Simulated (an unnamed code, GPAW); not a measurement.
**Cutoff, mesh and smearing for 1T-CrTe2 monolayer**

Aim: the settings at which the work function of 1T-CrTe2 monolayer stops moving.

Program: GPAW 26.7.0 and the unnamed code. Level of theory: unnamed-code plane waves; layer without images along its normal, relaxation of atoms and in-plane cell, in the first sound run; inputs show where later runs differ. Results are calculated unless marked as measured.

Most raw output is cut from this account.

## (1) The starting structure

The cell holds 3 atoms: 2 Te and 1 Cr. Cell: a = 3.690 Å, b = 3.690 Å, c = 19.155 Å, α = 90.0°, β = 90.0°, γ = 120.0°. Vacuum lies along c.

## (2) Relaxing the atoms

Forces are removed first; all later runs use this geometry.

Contents of input.yaml:

```yaml
crystal:
  lattice:
    - [3.69, 0.0, 0.0]
    - [-1.845, 3.19563374, 0.0]
    - [0.0, 0.0, 19.1553769996]
  atoms:
    - { symbol: Te, position: [0.6666666667, 0.3333333333, 0.4176373036] }
    - { symbol: Cr, position: [0.0, 0.0, 0.5], spin: 3.0 }
    - { symbol: Te, position: [0.3333333333, 0.6666666667, 0.5823626964] }
  periodic: [true, true, false]
magnetization:
  spin_polarized: true
kpoints:
  mp_grid: { grid: [9, 9, 1] }
hamiltonian:
  xc: pbe
scf:
  occupations: { method: fermi_dirac, width: 0.05 }
relax:
  f_tol: 0.01
  max_steps: 90
  cell: {}
```

The run is started by

```sh
> dft run input.yaml --threads 4 --pin off --max-ram 8192MiB --backend cpu --events-out ev --progress --plain --runs-dir out
```

Elapsed: 19 s, on 4 threads of Arm Neoverse V2, shared host; peak memory 0.81 GiB.

The steps of the relaxation:

```
step  energy less that of the first step (eV)  largest force component (eV/Å)  volume (Å³)
   1                                   0.0000                          0.6457       355.06
   2                                  -0.0021                          0.5607       354.26
   3                                  -0.0540                          0.0521       356.16
   4                                  -0.0544                          0.0041       356.30
  5*                                  -0.0545                          0.0041       356.30
```

Relaxation steps marked * repeat the geometry before them on a plane-wave basis chosen anew for their cell, so energy and pressure can jump there.

The run keeps the 12 symmetry operations that it works with, so distortions that break them were not tested.

```
cell as run  before  after  change
      a (Å)   3.690  3.696  +0.2 %
      b (Å)   3.690  3.696  +0.2 %
```

The atoms that moved most (Å, along periodic axes as changes of fractional coordinates times the final cell, across vacuum about the mean position):

```
atom     dx     dy      dz  length
 Te1  0.000  0.000  -0.083   0.083
 Te3  0.000  0.000   0.083   0.083
```

The relaxed structure:

```xyz
3
Lattice="3.6964 0.0000 0.0000 -1.8482 3.2012 0.0000 0.0000 0.0000 30.1108" Properties=species:S:1:pos:R:3
Te    1.8482    1.0671    7.9166
Cr    0.0000    0.0000    9.5777
Te    0.0000    2.1341   11.2388
```

This step gave:

```
free energy            : -17338.1353 eV
smearing term TS       : 0.01732 eV
magnetization          : 2.474 μB
absolute magnetization : 3.370 μB
site moments           : -0.1326, 2.682, -0.1326 μB
symmetry operations    : 12
```

Site moment by atom:

```
atom  site moment (μB)
 Te1             -0.13
 Cr2              2.68
 Te3             -0.13
```

The relaxation lowered the energy of the cell by 0.0545 eV.

## (3) Plane waves, PBE

The work function is the vacuum plateau of the electrostatic potential less the Fermi level; a dipole layer lets the two faces have plateaus of their own.

This step: GPAW, PAW setups; slab in vacuum (GPAW 26.7.0).

The cell differs from the one that the last finished run ended in (c 30.111 → 19.322 Å).

Contents of run.py:

```python
import json
import numpy as np
from ase import Atoms
from gpaw import GPAW, PW

slab = Atoms(
    ['Te', 'Cr', 'Te'],
    positions=[
        [1.84820, 1.06706, 8.00000],
        [-0.00000, -0.00000, 9.66107],
        [-0.00000, 2.13412, 11.32214]],
    cell=[[3.69641, 0.0, -0.0], [-1.8482, 3.20118, 0.0], [-0.0, 0.0, 19.3221]],
    pbc=[True, True, False],
    magmoms=[0.0, 3.0, 0.0])

slab.calc = GPAW(mode=PW(400), xc='PBE', kpts={'size': (9, 9, 1), 'gamma': True},
                 occupations={'name': 'fermi-dirac', 'width': 0.05}, nbands='140%',
                 convergence={'density': 1e-05}, maxiter=200,
                 poissonsolver={'dipolelayer': 'xy'},
                 symmetry={'tolerance': 1e-3}, txt='slab.txt')
result = {}
energy = slab.get_potential_energy()
fermi = slab.calc.get_fermi_level()
v = slab.calc.get_electrostatic_potential().mean((0, 1)) - fermi
n = slab.calc.get_pseudo_density().mean((0, 1))
L = slab.cell[2, 2]
z = np.arange(len(v)) * L / len(v)
low, high = slab.positions[:, 2].min(), slab.positions[:, 2].max()
below, above = np.interp([low - 5.8, high + 5.8], z, v)
slopes = [np.interp(x, z, np.gradient(v, z)) for x in (low - 5.8, high + 5.8)]
eps = np.array([[slab.calc.get_eigenvalues(k, s) for k in range(len(slab.calc.get_ibz_k_points()))]
                for s in range(slab.calc.get_number_of_spins())]) - fermi
top, bottom = eps[eps < 0].max(), eps[eps > 0].min()
dipole = slab.get_dipole_moment()[2]
print(f'energy {energy:.4f} eV, Fermi level {fermi:.4f} eV, dipole {dipole:.5f} e A')
print(f'potential 5.8 A off the faces, from the Fermi level: lower {below:.4f} eV, upper {above:.4f} eV')
print(f'slope of the potential there: lower {slopes[0]:.5f}, upper {slopes[1]:.5f} eV/A')
print(f'nearest levels on the mesh: {top:.4f} and {bottom:.4f} eV')
print('magnetic moment', round(slab.get_magnetic_moment(), 3))
result.update(energy=energy, fermi=fermi, dipole=dipole, below=below, above=above, slopes=slopes, edges=[top, bottom],
              z=z.tolist(), v=v.tolist(), n=n.tolist(), positions=slab.positions.tolist(),
              forces=slab.get_forces(apply_constraint=False).tolist(), moments=slab.get_magnetic_moments().tolist())
json.dump(result, open('result.json', 'w'))
```

The run is started by

```sh
> OMP_NUM_THREADS=1 OPENBLAS_NUM_THREADS=1 python run.py
```

Numbers from this step:

```yaml
dipole_along_the_normal: 2.77e-5 e·Å
levels_nearest_the_fermi_level_on_the_mesh: -0.03809, 0.007568 eV from the Fermi level
upper_work_function: 5.157 eV
lower_work_function: 5.164 eV
site_moments: -0.1294, 2.614, -0.1294 μB
sum_of_the_site_moments: 2.355 μB
```

Electrostatic potential energy of an electron (without an applied field's), less the Fermi level, planar mean against z:

```
z (Å)  electrostatic potential energy of an electron (without an applied field's), less the Fermi level, planar mean (eV)
  0.0                                                                                                                5.16
  0.5                                                                                                                5.16
  1.0                                                                                                                5.16
  1.5                                                                                                                5.16
  2.0                                                                                                                5.16
  2.5                                                                                                                5.16
  3.0                                                                                                                5.16
  3.5                                                                                                                5.16
  4.0                                                                                                                5.16
  4.5                                                                                                                5.16
  5.0                                                                                                                5.15
  5.5                                                                                                                5.11
  6.0                                                                                                                4.93
  6.5                                                                                                                4.22
  7.0                                                                                                                1.46
  7.5                                                                                                               -7.64
  8.0                                                                                                               -18.2
  8.5                                                                                                               -8.81
  9.0                                                                                                               -3.53
  9.5                                                                                                               -8.70
 10.0                                                                                                               -6.56
 10.5                                                                                                               -3.85
 11.0                                                                                                               -13.3
 11.5                                                                                                               -16.3
 12.0                                                                                                               -3.35
 12.5                                                                                                                2.87
 13.0                                                                                                                4.59
 13.5                                                                                                                5.02
 14.0                                                                                                                5.12
 14.5                                                                                                                5.15
 15.0                                                                                                                5.15
 15.5                                                                                                                5.16
 16.0                                                                                                                5.16
 16.5                                                                                                                5.16
 17.0                                                                                                                5.16
 17.5                                                                                                                5.16
 18.0                                                                                                                5.16
 18.5                                                                                                                5.16
 19.0                                                                                                                5.16
```

Pseudo valence density, planar mean against z:

```
z (Å)  pseudo valence density, planar mean (e/Å³)
 0.00                                      1.1e-6
 0.43                                      1.1e-6
 1.07                                     -9.6e-7
 1.50                                     -9.0e-7
 2.15                                      1.2e-6
 2.58                                      1.7e-6
 3.01                                      3.4e-6
 3.65                                      1.4e-5
 4.08                                      4.7e-5
 4.72                                      2.8e-4
 5.15                                      9.3e-4
 5.58                                     0.00307
 6.23                                      0.0187
 6.66                                      0.0597
 7.30                                       0.241
 7.73                                       0.201
 8.16                                       0.156
 8.80                                       0.317
 9.23                                       0.319
 9.88                                       0.386
10.31                                       0.302
10.95                                       0.289
11.38                                       0.102
11.81                                       0.274
12.45                                       0.102
12.88                                      0.0338
13.53                                     0.00562
13.95                                     0.00169
14.38                                      5.1e-4
15.03                                      8.6e-5
15.46                                      2.7e-5
16.10                                      3.8e-6
16.53                                      6.2e-7
16.96                                           0
17.60                                      1.1e-6
18.03                                      1.1e-6
18.68                                     -9.8e-7
19.11                                     -9.9e-7
```

Site moment by atom:

```
atom  site moment (μB)
 Te1             -0.13
 Cr2              2.61
 Te3             -0.13
```

The potential is flat to 5.0e-5 eV/Å where it is read, so the vacuum is wide enough. The geometry is the other program's minimum; here the largest force on a free atom is 0.0062 eV/Å.

## (4) Cutoff 200

The cutoff limits how sharply the smooth valence waves can vary, which tells mostly near the atoms.

run.py: that of step 3 with these lines changed.

```diff
@@ -15,3 +15,3 @@
 
-slab.calc = GPAW(mode=PW(400), xc='PBE', kpts={'size': (9, 9, 1), 'gamma': True},
+slab.calc = GPAW(mode=PW(200), xc='PBE', kpts={'size': (9, 9, 1), 'gamma': True},
                  occupations={'name': 'fermi-dirac', 'width': 0.05}, nbands='140%',
```

The run finished. A setting was moved off its sound value on purpose, so it serves as a test and not as the result.

The fault put into the input: a cutoff under that of the base run: the energy of the cell lies 0.56 eV from the base value (ecut = 200).

Side by side:

```
                    quantity  this run  sound run  difference
    upper work function (eV)    5.1606     5.1570     0.00362
    lower work function (eV)    5.1673     5.1637     0.00363
sum of the site moments (μB)    2.3617     2.3548     0.00690
```

## (5) Cutoff 300

run.py: that of step 4 with these lines changed.

```diff
@@ -15,3 +15,3 @@
 
-slab.calc = GPAW(mode=PW(200), xc='PBE', kpts={'size': (9, 9, 1), 'gamma': True},
+slab.calc = GPAW(mode=PW(300), xc='PBE', kpts={'size': (9, 9, 1), 'gamma': True},
                  occupations={'name': 'fermi-dirac', 'width': 0.05}, nbands='140%',
```

The run finished. A setting was moved off its sound value on purpose, so it serves as a test and not as the result.

The fault put into the input: a cutoff under that of the base run: the energy of the cell lies 0.15 eV from the base value (ecut = 300).

Side by side:

```
                    quantity  this run  sound run  difference
    upper work function (eV)    5.1490     5.1570    -0.00801
    lower work function (eV)    5.1557     5.1637    -0.00801
sum of the site moments (μB)    2.3367     2.3548     -0.0181
```

## (6) Cutoff 700: ecut = 700

run.py: that of step 5 with these lines changed.

```diff
@@ -15,3 +15,3 @@
 
-slab.calc = GPAW(mode=PW(300), xc='PBE', kpts={'size': (9, 9, 1), 'gamma': True},
+slab.calc = GPAW(mode=PW(700), xc='PBE', kpts={'size': (9, 9, 1), 'gamma': True},
                  occupations={'name': 'fermi-dirac', 'width': 0.05}, nbands='140%',
```

Numbers from this step:

| Item | Value |
| --- | --- |
| levels nearest the Fermi level on the mesh | -0.03669, 0.007124 eV from the Fermi level |
| upper work function | 5.159 eV |
| lower work function | 5.165 eV |
| site moments | -0.1293, 2.618, -0.1293 μB |
| sum of the site moments | 2.359 μB |

The electrostatic potential energy of an electron (without an applied field's), less the Fermi level, planar mean by z:

z (Å), electrostatic potential energy of an electron (without an applied field's), less the Fermi level, planar mean (eV) and a bar from the least value:
```
        0        5.2 ##############################
        1        5.2 ##############################
        2        5.2 ##############################
        3        5.2 ##############################
        4        5.2 ##############################
        5        5.2 ##############################
        6        4.9 ##############################
        7        1.5 #########################
        8      -18.3 
        9       -3.5 ###################
       10       -6.5 ###############
       11      -13.3 ######
       12       -3.3 ###################
       13        4.6 #############################
       14        5.1 ##############################
       15        5.2 ##############################
       16        5.2 ##############################
       17        5.2 ##############################
       18        5.2 ##############################
       19        5.2 ##############################
```

The pseudo valence density, planar mean oscillates, so the rows of the table below give means over windows of 1.13 Å about each position, cut where the curve ends. Its maxima inside the range that stand out by 2 % of the span (Å: e/Å³): 7.4: 0.268, 8.5: 0.333, 9.7: 0.434, 10.8: 0.333, 11.9: 0.268. Its minima: 8.1: 0.107, 9.0: 0.302, 10.3: 0.302, 11.3: 0.107.

Table of pseudo valence density, planar mean by z; means over each step:

```
z (Å)  pseudo valence density, planar mean (e/Å³)
 2.82                                      2.3e-6
 3.95                                      5.1e-5
 5.08                                     0.00116
 6.21                                      0.0266
 7.34                                       0.191
 8.47                                       0.256
 9.60                                       0.365
10.73                                       0.276
11.86                                       0.193
12.99                                      0.0358
14.12                                     0.00159
15.25                                      6.9e-5
16.38                                      3.2e-6
```

The upper face's work function is 5.159 eV, against 5.157 eV in the first plane-wave PBE run at this geometry.

## (7) K mesh 3×3

The mesh in the plane samples the bands: a metal's Fermi level needs it dense, and band edges must lie on it.

run.py: that of step 6 with these lines changed.

```diff
@@ -15,3 +15,3 @@
 
-slab.calc = GPAW(mode=PW(700), xc='PBE', kpts={'size': (9, 9, 1), 'gamma': True},
+slab.calc = GPAW(mode=PW(400), xc='PBE', kpts={'size': (3, 3, 1), 'gamma': True},
                  occupations={'name': 'fermi-dirac', 'width': 0.05}, nbands='140%',
```

The run finished with changed settings (kpts = [3, 3]); it serves as a test.

Side by side:

```
                    quantity  this run  sound run  difference
    upper work function (eV)    4.9301     5.1570      -0.227
    lower work function (eV)    4.9367     5.1637      -0.227
sum of the site moments (μB)    2.3225     2.3548     -0.0323
```

The two runs differ clearly in the upper work function: 4.93 eV against 5.16 eV.

## (8) K mesh 5×5

run.py: that of step 7 with these lines changed.

```diff
@@ -15,3 +15,3 @@
 
-slab.calc = GPAW(mode=PW(400), xc='PBE', kpts={'size': (3, 3, 1), 'gamma': True},
+slab.calc = GPAW(mode=PW(400), xc='PBE', kpts={'size': (5, 5, 1), 'gamma': True},
                  occupations={'name': 'fermi-dirac', 'width': 0.05}, nbands='140%',
```

The run finished with changed settings (kpts = [5, 5]); it serves as a test.

Side by side:

```
                    quantity  this run  sound run  difference
    upper work function (eV)    5.0954     5.1570     -0.0616
    lower work function (eV)    5.1021     5.1637     -0.0616
sum of the site moments (μB)    2.4240     2.3548      0.0692
```

One result that differs is the upper work function, 5.10 eV against 5.16 eV.

## (9) K mesh 14×14: kpts = [14, 14]

run.py: that of step 8 with these lines changed.

```diff
@@ -15,3 +15,3 @@
 
-slab.calc = GPAW(mode=PW(400), xc='PBE', kpts={'size': (5, 5, 1), 'gamma': True},
+slab.calc = GPAW(mode=PW(400), xc='PBE', kpts={'size': (14, 14, 1), 'gamma': True},
                  occupations={'name': 'fermi-dirac', 'width': 0.05}, nbands='140%',
```

This step gave:

| Property | Result |
| --- | --- |
| dipole along the normal | 2.79e-5 e·Å |
| levels nearest the Fermi level on the mesh | -7.59e-5, 0.05752 eV from the Fermi level |
| upper work function | 5.163 eV |
| lower work function | 5.170 eV |
| site moments | -0.1386, 2.601, -0.1386 μB |
| sum of the site moments | 2.324 μB |

The upper face's work function is 5.163 eV, against 5.157 eV in the first plane-wave PBE run at this geometry.

[end of part 1 of 2]

[Logs are printed without paths, hosts, clocks, repeated set-up lines and the standing remarks that a program may print on its own settings, such as how far it seeks lower states.]

[Hosts, paths, dates, database ids (printed as entryN), source tags and the programs' standing remarks are cut or masked in the printed files.]
